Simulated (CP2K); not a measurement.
# Inner-shell spectrum of propene, part 3 of 3

Wanted: line positions and strengths at the C K edge of propene.

CP2K 2026.2; core excitations of propene by linear-response TDDFT with core-valence separation.

So far. Step 5 (Another functional, C K edge): Against PBEh(45%) in aug-cc-pVDZ, the leading lines move by +2.03 eV (C2, to 283.28) and +2.10 eV (C3, to 283.17); the strength of C2's goes from 0.0557 to 0.0587. For C1 the rule picks another line of the list in the two runs, so no shift is given.

**7. Full TDDFT, C K edge**

Level of this step: core excitations by linear-response TDDFT with core-valence separation, all-electron GAPW, PBEh(45%) (CP2K).

Changed: the Tamm–Dancoff approximation dropped. The orbitals of the earlier run with this functional and basis are copied in, so most of the SCF is skipped.

Contents of run.inp:

```
&GLOBAL
  PROJECT mol
  RUN_TYPE ENERGY
  PRINT_LEVEL LOW
  PREFERRED_DIAG_LIBRARY SCALAPACK
&END GLOBAL
&FORCE_EVAL
  &DFT
    BASIS_SET_FILE_NAME EMSL_BASIS_SETS
    POTENTIAL_FILE_NAME POTENTIAL
    AUTO_BASIS RI_XAS MEDIUM
    CHARGE 0
    &MGRID
      CUTOFF 300
      REL_CUTOFF 50
      NGRIDS 5
    &END MGRID
    &QS
      METHOD GAPW
    &END QS
    &POISSON
      PERIODIC NONE
      PSOLVER WAVELET
    &END POISSON
    &SCF
      SCF_GUESS RESTART
      EPS_SCF 1.0E-07
      MAX_SCF 60
    &END SCF
    &XC
      &XC_FUNCTIONAL
        &HYB_GGA_XC_PBEH
          _BETA 0.45
        &END HYB_GGA_XC_PBEH
      &END XC_FUNCTIONAL
      &HF
        FRACTION 0.45
        &MEMORY
          MAX_MEMORY 3000
        &END MEMORY
      &END HF
    &END XC
    &XAS_TDP
      &DONOR_STATES
        DEFINE_EXCITED BY_INDEX
        ATOM_LIST 1 2 3
        STATE_TYPES 1s 1s 1s
        N_SEARCH 3
        LOCALIZE
      &END DONOR_STATES
      TAMM_DANCOFF F
      N_EXCITED 30
      GRID C 150 200
      &KERNEL
        RI_REGION 3
        &XC_FUNCTIONAL
          &HYB_GGA_XC_PBEH
            _BETA 0.45
          &END HYB_GGA_XC_PBEH
        &END XC_FUNCTIONAL
        &EXACT_EXCHANGE
          FRACTION 0.45
        &END EXACT_EXCHANGE
      &END KERNEL
    &END XAS_TDP
    &LOCALIZE
    &END LOCALIZE
  &END DFT
  &SUBSYS
    &CELL
      ABC 13 13 13
      PERIODIC NONE
    &END CELL
    &TOPOLOGY
      &CENTER_COORDINATES
      &END CENTER_COORDINATES
    &END TOPOLOGY
    &COORD
      C    -1.115567    0.100461   -0.200331
      C     0.195436   -0.034882    0.511505
      C     1.388488   -0.112644   -0.086448
      H    -1.787779   -0.737329    0.043256
      H    -1.640722    1.018529    0.107157
      H    -0.981050    0.129027   -1.290109
      H     0.150028   -0.071075    1.604870
      H     1.479662   -0.080974   -1.174590
      H     2.311504   -0.211113    0.484690
    &END COORD
    &KIND C
      BASIS_SET aug-cc-pVDZ
      POTENTIAL ALL
    &END KIND
    &KIND H
      BASIS_SET aug-cc-pVDZ
      POTENTIAL ALL
    &END KIND
  &END SUBSYS
&END FORCE_EVAL
```

Launch:

```
OMP_NUM_THREADS=2 cp2k.psmp -i run.inp -o run.out
```

Numbers of over 12 decimals in the logs are rounded to 6 here.

The log of the run:

```text
 [... SCF ...]
 Total energy:                                              -117.784596
 [...]
  # Start of calculations for donor state of type 1s for atom   2 of kind C
    The following localized MO(s) have been associated with the donor state(s)
    based on the overlap with the components of a minimal STO basis:
                                             Spin   MO index     overlap(sum)
                                                1          1          0.98745
[...]
Mulliken population analysis retricted to the associated MO(s) yields:
                                                  Spin  MO index     charge
                                                     1         2      0.989
    Calculations done:
    First singlet XAS excitation energy (eV):                283.680817
  !===========================================================================!
  !     End of TDDFPT driven X-rays absorption spectroscopy calculations      !
  !===========================================================================!
 ENERGY| Total FORCE_EVAL ( QS ) energy [hartree]           -117.784596
```

The job ended after 16 s (2 threads of Arm Neoverse V2, shared host; peak memory 1.4 GiB; 27 s of CPU time).

Against PBEh(45%) in aug-cc-pVDZ, the leading lines stay where they were.

**8. A changed run, C K edge**

In this try the input is made faulty on purpose, to show what that does.

Contents of run.inp:

```
&GLOBAL
  PROJECT mol
  RUN_TYPE ENERGY
  PRINT_LEVEL LOW
  PREFERRED_DIAG_LIBRARY SCALAPACK
&END GLOBAL
&FORCE_EVAL
  &DFT
    BASIS_SET_FILE_NAME EMSL_BASIS_SETS
    POTENTIAL_FILE_NAME POTENTIAL
    AUTO_BASIS RI_XAS MEDIUM
    CHARGE 0
    &MGRID
      CUTOFF 300
      REL_CUTOFF 50
      NGRIDS 5
    &END MGRID
    &QS
      METHOD GAPW
    &END QS
    &POISSON
      PERIODIC NONE
      PSOLVER WAVELET
    &END POISSON
    &SCF
      SCF_GUESS ATOMIC
      EPS_SCF 1.0E-07
      MAX_SCF 60
    &END SCF
    &XC
      &XC_FUNCTIONAL
        &HYB_GGA_XC_PBEH
          _BETA 0.45
        &END HYB_GGA_XC_PBEH
      &END XC_FUNCTIONAL
      &HF
        FRACTION 0.45
        &MEMORY
          MAX_MEMORY 3000
        &END MEMORY
      &END HF
    &END XC
    &XAS_TDP
      &DONOR_STATES
        DEFINE_EXCITED BY_INDEX
        ATOM_LIST 1 2 3
        STATE_TYPES 1s 1s 1s
        N_SEARCH 3
        LOCALIZE
      &END DONOR_STATES
      TAMM_DANCOFF T
      N_EXCITED 30
      GRID C 150 200
      &KERNEL
        RI_REGION 3
        &XC_FUNCTIONAL
          &HYB_GGA_XC_PBEH
            _BETA 0.45
          &END HYB_GGA_XC_PBEH
        &END XC_FUNCTIONAL
        &EXACT_EXCHANGE
          FRACTION 0.45
        &END EXACT_EXCHANGE
      &END KERNEL
    &END XAS_TDP
    &LOCALIZE
    &END LOCALIZE
  &END DFT
  &SUBSYS
    &CELL
      ABC 7 7 7
      PERIODIC NONE
    &END CELL
    &TOPOLOGY
      &CENTER_COORDINATES
      &END CENTER_COORDINATES
    &END TOPOLOGY
    &COORD
      C    -1.115567    0.100461   -0.200331
      C     0.195436   -0.034882    0.511505
      C     1.388488   -0.112644   -0.086448
      H    -1.787779   -0.737329    0.043256
      H    -1.640722    1.018529    0.107157
      H    -0.981050    0.129027   -1.290109
      H     0.150028   -0.071075    1.604870
      H     1.479662   -0.080974   -1.174590
      H     2.311504   -0.211113    0.484690
    &END COORD
    &KIND C
      BASIS_SET aug-cc-pVDZ
      POTENTIAL ALL
    &END KIND
    &KIND H
      BASIS_SET aug-cc-pVDZ
      POTENTIAL ALL
    &END KIND
  &END SUBSYS
&END FORCE_EVAL
```

The log of the run:

```text
 [... SCF ...]
 *** WARNING in pw/ps_wavelet_methods.F:234 :: Density non-zero on the ***
 *** edges of the unit cell: wrong results in WAVELET solver           ***
 *** WARNING in pw/ps_wavelet_methods.F:234 :: Density non-zero on the ***
 *** edges of the unit cell: wrong results in WAVELET solver           ***
 *** WARNING in pw/ps_wavelet_methods.F:234 :: Density non-zero on the ***
 *** edges of the unit cell: wrong results in WAVELET solver           ***
 *** WARNING in pw/ps_wavelet_methods.F:234 :: Density non-zero on the ***
[...]
Mulliken population analysis retricted to the associated MO(s) yields:
                                                  Spin  MO index     charge
                                                     1         2      0.989
    Calculations done:
    First singlet XAS excitation energy (eV):                282.482895
  !===========================================================================!
  !     End of TDDFPT driven X-rays absorption spectroscopy calculations      !
  !===========================================================================!
 ENERGY| Total FORCE_EVAL ( QS ) energy [hartree]           -117.785034
[key lines of the parts left out:]
Total energy:                                              -117.785034
```

Run time: 20 s. Hardware: 2 threads; peak memory 0.8 GiB.

The input has a fault: the box is far too small for the diffuse states. Against PBEh(45%) in aug-cc-pVDZ, the leading lines move by 0.00 eV (C2, to 281.25) and +0.01 eV (C3, to 281.08). For C1 the rule picks another line of the list in the two runs, so no shift is given. The next line of C2 over the strength cut lies 2.27 eV higher, against 2.95.

```
                    atom  energy (eV)  states  strength, one atom
C1 (bonded to C and 3 H)       282.76       1              0.0032
                               283.79       1              0.0016
                               283.92       1              0.0063
                               284.43       1              0.0150
C2 (bonded to 2 C and H)       281.25       1              0.0556
                               283.52       1              0.0019
                               283.80       1              0.0041
                               285.15       1              0.0036
C3 (bonded to C and 2 H)       281.08       1              0.0490
                               283.58       1              0.0015
                               283.82       1              0.0067
                               284.90       1              0.0028
```

**9. The C K edge level by level**

```
           level  exact exchange (%)  C1 (eV)  C2 (eV)  C3 (eV)
       PBEh(45%)                  45  284.44*   281.25   281.07
       BHandHLYP                  50  286.52*   283.28   283.17
PBEh(45%) + GW2X                  45  290.89*   287.31   287.25
```

Leading lines; a star marks one with a weaker line over the strength cut below it.

**10. Results**

- C 1s ionisation energy, PBEh(45%) + GW2X: C1 292.19, C2 292.12 and C3 291.80 eV
- C K edge, leading lines, PBEh(45%) + GW2X: C1 290.89 eV, C2 287.31 eV and C3 287.25 eV

At PBEh(45%) + GW2X the leading lines run from C3 (bonded to C and 2 H) to C1 (bonded to C and 3 H) over 3.64 eV. Lines are vertical, at one geometry, with no vibrational structure. GW2X ionisation energies and lines can be off by 1 to 2 eV either way, and a good line position may hide errors that cancel. These values hold no scalar relativity, about 0.1 eV for C 1s. Rydberg lines, and the discretised continuum above threshold, depend on the basis and the box.

[Banner, clock and machine lines of the logs are left out without a mark of their own.]

[Logs are printed without paths, hosts, clocks, repeated set-up lines and the standing remarks that a program may print on its own settings, such as how far it seeks lower states.]

[Hosts, paths, dates, database ids (printed as entryN), source tags and the programs' standing remarks are cut or masked in the printed files.]
